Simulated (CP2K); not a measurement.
# Inner-shell spectrum of methyl thiocyanate, part 2 of 2

Where do the core excitations of methyl thiocyanate lie (S L₂,₃ and C K edges), and which settings decide that?

CP2K 2026.2; core excitations of methyl thiocyanate by linear-response TDDFT with core-valence separation.

So far. Step 2 (Geometry): The optimisation converged. Bond lengths (Å): C1–S2 1.826, S2–C3 1.685, C3–N4 1.173, C–H 1.094 to 1.097. Step 4 (GW2X correction, S L₂,₃ edge): The lowest line over the strength cut lies at 167.55 eV, against 164.07 eV (PBEh(45%), aug-cc-pVDZ).

## 5. C K edge, PBEh(45%), aug-cc-pVDZ

Level of this step: core excitations by linear-response TDDFT with core-valence separation, all-electron GAPW, PBEh(45%) (CP2K).

One atom of each bonding pattern is excited: C1 (bonded to S and 3 H) and C3 (bonded to N and S).

run.inp

```
&GLOBAL
  PROJECT mol
  RUN_TYPE ENERGY
  PRINT_LEVEL LOW
  PREFERRED_DIAG_LIBRARY SCALAPACK
&END GLOBAL
&FORCE_EVAL
  &DFT
    BASIS_SET_FILE_NAME EMSL_BASIS_SETS
    POTENTIAL_FILE_NAME POTENTIAL
    AUTO_BASIS RI_XAS MEDIUM
    CHARGE 0
    &MGRID
      CUTOFF 300
      REL_CUTOFF 50
      NGRIDS 5
    &END MGRID
    &QS
      METHOD GAPW
    &END QS
    &POISSON
      PERIODIC NONE
      PSOLVER WAVELET
    &END POISSON
    &SCF
      SCF_GUESS ATOMIC
      EPS_SCF 1.0E-07
      MAX_SCF 60
    &END SCF
    &XC
      &XC_FUNCTIONAL
        &HYB_GGA_XC_PBEH
          _BETA 0.45
        &END HYB_GGA_XC_PBEH
      &END XC_FUNCTIONAL
      &HF
        FRACTION 0.45
        &MEMORY
          MAX_MEMORY 3600
        &END MEMORY
      &END HF
    &END XC
    &XAS_TDP
      &DONOR_STATES
        DEFINE_EXCITED BY_INDEX
        ATOM_LIST 1 3
        STATE_TYPES 1s 1s
        N_SEARCH 8
        LOCALIZE
      &END DONOR_STATES
      TAMM_DANCOFF T
      N_EXCITED 30
      GRID C 150 200
      &KERNEL
        RI_REGION 3
        &XC_FUNCTIONAL
          &HYB_GGA_XC_PBEH
            _BETA 0.45
          &END HYB_GGA_XC_PBEH
        &END XC_FUNCTIONAL
        &EXACT_EXCHANGE
          FRACTION 0.45
        &END EXACT_EXCHANGE
      &END KERNEL
    &END XAS_TDP
    &LOCALIZE
    &END LOCALIZE
  &END DFT
  &SUBSYS
    &CELL
      ABC 13 13 13
      PERIODIC NONE
    &END CELL
    &TOPOLOGY
      &CENTER_COORDINATES
      &END CENTER_COORDINATES
    &END TOPOLOGY
    &COORD
      C    -0.979666    0.006437   -0.021050
      S     0.415644   -1.158370    0.153278
      C     1.711724   -0.086666    0.046896
      N     2.650059    0.613880   -0.023264
      H    -0.939187    0.510501   -0.991720
      H    -1.880688   -0.616506    0.036305
      H    -0.977887    0.730725    0.799555
    &END COORD
    &KIND C
      BASIS_SET aug-cc-pVDZ
      POTENTIAL ALL
    &END KIND
    &KIND S
      BASIS_SET aug-cc-pVDZ
      POTENTIAL ALL
    &END KIND
    &KIND N
      BASIS_SET aug-cc-pVDZ
      POTENTIAL ALL
    &END KIND
    &KIND H
      BASIS_SET aug-cc-pVDZ
      POTENTIAL ALL
    &END KIND
  &END SUBSYS
&END FORCE_EVAL
```

Launch:

```sh
$ OMP_NUM_THREADS=2 cp2k.psmp -i run.inp -o run.out
```

Numbers of over 12 decimals in the logs are rounded to 6 here.

Output:

```text
 [... SCF ...]
 Total energy:                                              -530.686004
 [...]
  # Start of calculations for donor state of type 1s for atom   1 of kind C
    The following localized MO(s) have been associated with the donor state(s)
    based on the overlap with the components of a minimal STO basis:
                                             Spin   MO index     overlap(sum)
                                                1          4          0.99279
[...]
Mulliken population analysis retricted to the associated MO(s) yields:
                                                  Spin  MO index     charge
                                                     1         3      0.995
    Calculations done:
    First singlet XAS excitation energy (eV):                282.378677
  !===========================================================================!
  !     End of TDDFPT driven X-rays absorption spectroscopy calculations      !
  !===========================================================================!
 ENERGY| Total FORCE_EVAL ( QS ) energy [hartree]           -530.686004
```

It took 47 s on 2 threads of Arm Neoverse V1, shared host; peak memory 1.4 GiB; 79 s of CPU time.

123 basis functions. The leading line of an atom is its first one with 35 % of the strongest within 2.5 eV of its lowest line over the strength cut. The first lines with a strength over 0.0015, states within 0.01 eV together:

```tsv
atom	energy (eV)	states	strength, one atom
C1 (bonded to S and 3 H)	283.09	1	0.0443
	284.90	1	0.0089
	285.69	1	0.0234
	285.81	1	0.0242
	286.12	1	0.0023
	286.58	1	0.0016
	287.19	1	0.0028
C3 (bonded to N and S)	282.38	1	0.0435
	283.04	1	0.0573
	284.63	1	0.0177
	286.02	1	0.0084
	286.32	1	0.0041
	288.26	1	0.0019
	288.30	1	0.0037
```

On this uncorrected scale the thresholds (GW2X ionisation energy less its shift, from the run below) lie at C1 287.7 and C3 287.8 eV; lines above them are discretised continuum.

Broadened with Gaussians of full width 0.5 eV, alike atoms added (oscillator strength per eV; rows of zeros left out):

```tsv
E (eV)	sum	C1	C3
281.75	0.001	0.000	0.001
282.00	0.017	0.000	0.017
282.25	0.068	0.000	0.068
282.50	0.075	0.002	0.074
282.75	0.084	0.023	0.061
283.00	0.182	0.075	0.106
283.25	0.129	0.063	0.066
283.50	0.024	0.013	0.011
283.75	0.001	0.001	0.000
284.25	0.007	0.000	0.007
284.50	0.030	0.003	0.027
284.75	0.041	0.013	0.028
285.00	0.023	0.015	0.008
285.25	0.011	0.011	0.001
285.50	0.045	0.045	0.001
285.75	0.093	0.086	0.007
286.00	0.068	0.050	0.018
286.25	0.028	0.012	0.016
286.50	0.011	0.004	0.007
286.75	0.006	0.005	0.001
287.00	0.008	0.007	0.001
287.25	0.007	0.006	0.001
287.50	0.004	0.003	0.001
287.75	0.011	0.010	0.001
288.00	0.030	0.024	0.006
288.25	0.049	0.036	0.013
288.50	0.069	0.055	0.014
288.75	0.052	0.043	0.009
289.00	0.018	0.013	0.005
289.25	0.006	0.002	0.004
289.50	0.006	0.004	0.002
289.75	0.006	0.005	0.002
290.00	0.004	0.001	0.003
290.25	0.005	0.000	0.005
290.50	0.005	0.001	0.005
290.75	0.003	0.001	0.002
291.00	0.001	0.000	0.001
291.25	0.001	0.000	0.000
291.50	0.003	0.002	0.001
291.75	0.006	0.003	0.003
292.00	0.007	0.003	0.004
292.25	0.008	0.003	0.006
292.50	0.006	0.001	0.005
292.75	0.007	0.002	0.004
293.00	0.017	0.006	0.010
293.25	0.014	0.005	0.009
293.50	0.007	0.004	0.003
293.75	0.028	0.019	0.009
294.00	0.063	0.034	0.029
294.25	0.067	0.030	0.038
```

## 6. GW2X correction, C K edge

Changed: GW2X switched on. The orbitals of the earlier run with this functional and basis are copied in, so most of the SCF is skipped.

Edit run.inp of step 5 so:

```diff
@@ -25,3 +25,3 @@
     &SCF
-      SCF_GUESS ATOMIC
+      SCF_GUESS RESTART
       EPS_SCF 1.0E-07
@@ -64,2 +64,4 @@
       &END KERNEL
+      &GW2X
+      &END GW2X
     &END XAS_TDP
```

Output:

```text
 [... SCF ...]
 Total energy:                                              -530.686004
 [...]
  # Start of calculations for donor state of type 1s for atom   1 of kind C
    The following localized MO(s) have been associated with the donor state(s)
    based on the overlap with the components of a minimal STO basis:
                                             Spin   MO index     overlap(sum)
                                                1          4          0.99279
[...]
4                        0.000002
      Final GW2X shift for this donor MO (eV):   6.164528
    Calculations done:
    First singlet XAS excitation energy (eV):                288.543206
    Ionization potentials for XPS (GW2X):                    293.962919
  !===========================================================================!
  !     End of TDDFPT driven X-rays absorption spectroscopy calculations      !
  !===========================================================================!
 ENERGY| Total FORCE_EVAL ( QS ) energy [hartree]           -529.447178
```

Elapsed: 18 s, on 2 threads; peak memory 1.4 GiB.

The closing ENERGY line (-529.447 Ha) differs from the SCF total energy (-530.686 Ha); it is printed after the GW2X step and isn't used here.

Against PBEh(45%) in aug-cc-pVDZ, the leading lines move by +6.04 eV (C1, to 289.13) and +6.16 eV (C3, to 288.54).

```tsv
atom	GW2X shift (eV)	core ionisation energy (eV)	leading line (eV)	term value (eV)
C1	6.03	293.69	289.13	4.56
C3	6.16	293.96	288.54	5.42
```

## 7. Another functional, S L₂,₃ edge

Changed: functional from PBEh(45%) to PBEh(60%).

run.inp

```
&GLOBAL
  PROJECT mol
  RUN_TYPE ENERGY
  PRINT_LEVEL LOW
  PREFERRED_DIAG_LIBRARY SCALAPACK
&END GLOBAL
&FORCE_EVAL
  &DFT
    BASIS_SET_FILE_NAME EMSL_BASIS_SETS
    POTENTIAL_FILE_NAME POTENTIAL
    AUTO_BASIS RI_XAS MEDIUM
    CHARGE 0
    &MGRID
      CUTOFF 300
      REL_CUTOFF 50
      NGRIDS 5
    &END MGRID
    &QS
      METHOD GAPW
    &END QS
    &POISSON
      PERIODIC NONE
      PSOLVER WAVELET
    &END POISSON
    &SCF
      SCF_GUESS ATOMIC
      EPS_SCF 1.0E-07
      MAX_SCF 60
    &END SCF
    &RELATIVISTIC
      METHOD ZORA
      ZORA_TYPE MP
      TRANSFORMATION ATOM
    &END RELATIVISTIC
    &XC
      &XC_FUNCTIONAL
        &HYB_GGA_XC_PBEH
          _BETA 0.60
        &END HYB_GGA_XC_PBEH
      &END XC_FUNCTIONAL
      &HF
        FRACTION 0.6
        &MEMORY
          MAX_MEMORY 3600
        &END MEMORY
      &END HF
    &END XC
    &XAS_TDP
      &DONOR_STATES
        DEFINE_EXCITED BY_INDEX
        ATOM_LIST 2
        STATE_TYPES 2p
        N_SEARCH 8
        LOCALIZE
      &END DONOR_STATES
      TAMM_DANCOFF T
      N_EXCITED 16
      EXCITATIONS RCS_SINGLET
      EXCITATIONS RCS_TRIPLET
      SOC
      GRID S 150 200
      &KERNEL
        RI_REGION 3
        &XC_FUNCTIONAL
          &HYB_GGA_XC_PBEH
            _BETA 0.60
          &END HYB_GGA_XC_PBEH
        &END XC_FUNCTIONAL
        &EXACT_EXCHANGE
          FRACTION 0.6
        &END EXACT_EXCHANGE
      &END KERNEL
    &END XAS_TDP
    &LOCALIZE
    &END LOCALIZE
  &END DFT
  &SUBSYS
    &CELL
      ABC 13 13 13
      PERIODIC NONE
    &END CELL
    &TOPOLOGY
      &CENTER_COORDINATES
      &END CENTER_COORDINATES
    &END TOPOLOGY
    &COORD
      C    -0.979666    0.006437   -0.021050
      S     0.415644   -1.158370    0.153278
      C     1.711724   -0.086666    0.046896
      N     2.650059    0.613880   -0.023264
      H    -0.939187    0.510501   -0.991720
      H    -1.880688   -0.616506    0.036305
      H    -0.977887    0.730725    0.799555
    &END COORD
    &KIND C
      BASIS_SET aug-cc-pVDZ
      POTENTIAL ALL
    &END KIND
    &KIND S
      BASIS_SET aug-cc-pVDZ
      POTENTIAL ALL
    &END KIND
    &KIND N
      BASIS_SET aug-cc-pVDZ
      POTENTIAL ALL
    &END KIND
    &KIND H
      BASIS_SET aug-cc-pVDZ
      POTENTIAL ALL
    &END KIND
  &END SUBSYS
&END FORCE_EVAL
```

Output:

```text
 [... SCF ...]
 Total energy:                                              -532.326363
 [...]
  # Start of calculations for donor state of type 2p for atom   2 of kind S
    The following localized MO(s) have been associated with the donor state(s)
    based on the overlap with the components of a minimal STO basis:
                                             Spin   MO index     overlap(sum)
                                                1          6          1.35282
[...]
1         8      1.000
    Calculations done:
    First singlet XAS excitation energy (eV):                167.225850
    First triplet XAS excitation energy (eV):                166.945959
    First SOC XAS excitation energy (eV):                    166.610669
  !===========================================================================!
  !     End of TDDFPT driven X-rays absorption spectroscopy calculations      !
  !===========================================================================!
 ENERGY| Total FORCE_EVAL ( QS ) energy [hartree]           -532.326363
```

Elapsed: 48 s, on 2 threads; peak memory 1.3 GiB; 82 s of CPU time.

The lowest line over the strength cut lies at 166.83 eV, against 164.07 eV (PBEh(45%), aug-cc-pVDZ).

## 8. Another functional, C K edge

Changed: functional from PBEh(45%) to PBE.

Edit run.inp of step 5 so:

```diff
@@ -31,12 +31,5 @@
       &XC_FUNCTIONAL
-        &HYB_GGA_XC_PBEH
-          _BETA 0.45
-        &END HYB_GGA_XC_PBEH
+        &PBE
+        &END PBE
       &END XC_FUNCTIONAL
-      &HF
-        FRACTION 0.45
-        &MEMORY
-          MAX_MEMORY 3600
-        &END MEMORY
-      &END HF
     &END XC
@@ -56,9 +49,5 @@
         &XC_FUNCTIONAL
-          &HYB_GGA_XC_PBEH
-            _BETA 0.45
-          &END HYB_GGA_XC_PBEH
+          &PBE
+          &END PBE
         &END XC_FUNCTIONAL
-        &EXACT_EXCHANGE
-          FRACTION 0.45
-        &END EXACT_EXCHANGE
       &END KERNEL
```

Output:

```text
 [... SCF ...]
 Total energy:                                              -530.616982
 [...]
  # Start of calculations for donor state of type 1s for atom   1 of kind C
    The following localized MO(s) have been associated with the donor state(s)
    based on the overlap with the components of a minimal STO basis:
                                             Spin   MO index     overlap(sum)
                                                1          3          0.99000
[...]
Mulliken population analysis retricted to the associated MO(s) yields:
                                                  Spin  MO index     charge
                                                     1         4      0.993
    Calculations done:
    First singlet XAS excitation energy (eV):                269.129030
  !===========================================================================!
  !     End of TDDFPT driven X-rays absorption spectroscopy calculations      !
  !===========================================================================!
 ENERGY| Total FORCE_EVAL ( QS ) energy [hartree]           -530.616982
```

It took 40 s on 2 threads; peak memory 1.1 GiB; 68 s of CPU time.

Against PBEh(45%) in aug-cc-pVDZ, the leading line moves by -13.74 eV, to 269.35 eV; the strength of C1's goes from 0.0443 to 0.0088, so the two may not be the same state. For C3 the rule picks another line of the list in the two runs, so no shift is given. The next line of C1 over the strength cut lies 0.91 eV higher, against 1.81.

## 9. Another basis, S L₂,₃ edge

Changed: basis from aug-cc-pVDZ to pc-2.

run.inp

```
&GLOBAL
  PROJECT mol
  RUN_TYPE ENERGY
  PRINT_LEVEL LOW
  PREFERRED_DIAG_LIBRARY SCALAPACK
&END GLOBAL
&FORCE_EVAL
  &DFT
    BASIS_SET_FILE_NAME EMSL_BASIS_SETS
    POTENTIAL_FILE_NAME POTENTIAL
    AUTO_BASIS RI_XAS MEDIUM
    CHARGE 0
    &MGRID
      CUTOFF 300
      REL_CUTOFF 50
      NGRIDS 5
    &END MGRID
    &QS
      METHOD GAPW
    &END QS
    &POISSON
      PERIODIC NONE
      PSOLVER WAVELET
    &END POISSON
    &SCF
      SCF_GUESS ATOMIC
      EPS_SCF 1.0E-07
      MAX_SCF 60
    &END SCF
    &RELATIVISTIC
      METHOD ZORA
      ZORA_TYPE MP
      TRANSFORMATION ATOM
    &END RELATIVISTIC
    &XC
      &XC_FUNCTIONAL
        &HYB_GGA_XC_PBEH
          _BETA 0.45
        &END HYB_GGA_XC_PBEH
      &END XC_FUNCTIONAL
      &HF
        FRACTION 0.45
        &MEMORY
          MAX_MEMORY 3600
        &END MEMORY
      &END HF
    &END XC
    &XAS_TDP
      &DONOR_STATES
        DEFINE_EXCITED BY_INDEX
        ATOM_LIST 2
        STATE_TYPES 2p
        N_SEARCH 8
        LOCALIZE
      &END DONOR_STATES
      TAMM_DANCOFF T
      N_EXCITED 16
      EXCITATIONS RCS_SINGLET
      EXCITATIONS RCS_TRIPLET
      SOC
      GRID S 150 200
      &KERNEL
        RI_REGION 3
        &XC_FUNCTIONAL
          &HYB_GGA_XC_PBEH
            _BETA 0.45
          &END HYB_GGA_XC_PBEH
        &END XC_FUNCTIONAL
        &EXACT_EXCHANGE
          FRACTION 0.45
        &END EXACT_EXCHANGE
      &END KERNEL
    &END XAS_TDP
    &LOCALIZE
    &END LOCALIZE
  &END DFT
  &SUBSYS
    &CELL
      ABC 13 13 13
      PERIODIC NONE
    &END CELL
    &TOPOLOGY
      &CENTER_COORDINATES
      &END CENTER_COORDINATES
    &END TOPOLOGY
    &COORD
      C    -0.979666    0.006437   -0.021050
      S     0.415644   -1.158370    0.153278
      C     1.711724   -0.086666    0.046896
      N     2.650059    0.613880   -0.023264
      H    -0.939187    0.510501   -0.991720
      H    -1.880688   -0.616506    0.036305
      H    -0.977887    0.730725    0.799555
    &END COORD
    &KIND C
      BASIS_SET pc-2
      POTENTIAL ALL
    &END KIND
    &KIND S
      BASIS_SET pc-2
      POTENTIAL ALL
    &END KIND
    &KIND N
      BASIS_SET pc-2
      POTENTIAL ALL
    &END KIND
    &KIND H
      BASIS_SET pc-2
      POTENTIAL ALL
    &END KIND
  &END SUBSYS
&END FORCE_EVAL
```

Output:

```text
 [... SCF ...]
 Total energy:                                              -532.338233
 [...]
  # Start of calculations for donor state of type 2p for atom   2 of kind S
    The following localized MO(s) have been associated with the donor state(s)
    based on the overlap with the components of a minimal STO basis:
                                             Spin   MO index     overlap(sum)
                                                1          6          1.33465
[...]
1         8      1.000
    Calculations done:
    First singlet XAS excitation energy (eV):                163.654485
    First triplet XAS excitation energy (eV):                163.410963
    First SOC XAS excitation energy (eV):                    163.056010
  !===========================================================================!
  !     End of TDDFPT driven X-rays absorption spectroscopy calculations      !
  !===========================================================================!
 ENERGY| Total FORCE_EVAL ( QS ) energy [hartree]           -532.338233
```

Elapsed: 55 s, on 2 threads; peak memory 1.6 GiB.

The lowest line over the strength cut lies at 163.27 eV, against 164.07 eV (PBEh(45%), aug-cc-pVDZ).

```tsv
atom	energy (eV)	states	strength, one atom
S2 (bonded to 2 C)	163.27	1	0.0043
	163.51	1	0.0039
	164.34	1	0.0013
	164.39	1	0.0024
```

## 10. Another basis, C K edge

Changed: basis from aug-cc-pVDZ to aug-pc-1.

Edit run.inp of step 5 so:

```diff
@@ -87,3 +87,3 @@
     &KIND C
-      BASIS_SET aug-cc-pVDZ
+      BASIS_SET aug-pc-1
       POTENTIAL ALL
@@ -91,3 +91,3 @@
     &KIND S
-      BASIS_SET aug-cc-pVDZ
+      BASIS_SET aug-pc-1
       POTENTIAL ALL
@@ -95,3 +95,3 @@
     &KIND N
-      BASIS_SET aug-cc-pVDZ
+      BASIS_SET aug-pc-1
       POTENTIAL ALL
@@ -99,3 +99,3 @@
     &KIND H
-      BASIS_SET aug-cc-pVDZ
+      BASIS_SET aug-pc-1
       POTENTIAL ALL
```

Output:

```text
 [... SCF ...]
 Total energy:                                              -530.641726
 [...]
  # Start of calculations for donor state of type 1s for atom   1 of kind C
    The following localized MO(s) have been associated with the donor state(s)
    based on the overlap with the components of a minimal STO basis:
                                             Spin   MO index     overlap(sum)
                                                1          4          0.99614
[...]
Mulliken population analysis retricted to the associated MO(s) yields:
                                                  Spin  MO index     charge
                                                     1         3      0.995
    Calculations done:
    First singlet XAS excitation energy (eV):                282.030875
  !===========================================================================!
  !     End of TDDFPT driven X-rays absorption spectroscopy calculations      !
  !===========================================================================!
 ENERGY| Total FORCE_EVAL ( QS ) energy [hartree]           -530.641726
```

Wall time 49 s (2 threads); peak memory 1.3 GiB; 84 s of CPU time.

Against PBEh(45%) in aug-cc-pVDZ, the leading lines move by -0.31 eV (C1, to 282.78) and -0.35 eV (C3, to 282.03); the strength of C1's goes from 0.0443 to 0.0461.

```tsv
atom	energy (eV)	states	strength, one atom
C1 (bonded to S and 3 H)	282.78	1	0.0461
	284.62	1	0.0093
	285.44	1	0.0239
	285.56	1	0.0249
C3 (bonded to N and S)	282.03	1	0.0460
	282.70	1	0.0609
	284.25	1	0.0184
	285.64	1	0.0089
```

## 11. The S L₂,₃ edge level by level

```tsv
level	exact exchange (%)	S2 (eV)
PBEh(45%)	45	164.2
PBEh(60%)	60	167.0
PBEh(45%) + GW2X	45	167.7
```

First maxima of the broadened partial spectra.

## 12. The C K edge level by level

```tsv
level	exact exchange (%)	C1 (eV)	C3 (eV)
PBE	0	269.35	270.73*
PBEh(45%)	45	283.09	282.38
PBEh(45%) + GW2X	45	289.13	288.54
```

Leading lines; a star marks one with a weaker line over the strength cut below it.

## 13. Outcome

```json
{"C 1s ionisation energy, PBEh(45%) + GW2X": "C1 293.69 and C3 293.96 eV", "S L₂,₃ edge, leading lines, PBEh(45%) + GW2X": "S2 168.75 eV", "C K edge, leading lines, PBEh(45%) + GW2X": "C1 289.13 eV and C3 288.54 eV"}
```

**Reading.** At the C K edge the leading line of C1 moves from 269.4 eV (PBE) to 283.1 eV (PBEh(45%)); with GW2X it lies at 289.1 eV (PBEh(45%)). At PBEh(45%) + GW2X the leading lines run from C3 (bonded to N and S) to C1 (bonded to S and 3 H) over 0.59 eV. Lines are vertical, at one geometry, with no vibrational structure. GW2X ionisation energies and lines can be off by 1 to 2 eV either way, and a good line position may hide errors that cancel. Rydberg lines, and the discretised continuum above threshold, depend on the basis and the box.

[Banner, clock and machine lines of the logs are left out without a mark of their own.]

[Logs are printed without paths, hosts, clocks, repeated set-up lines and the standing remarks that a program may print on its own settings, such as how far it seeks lower states.]

[Hosts, paths, dates, database ids (printed as entryN), source tags and the programs' standing remarks are cut or masked in the printed files.]
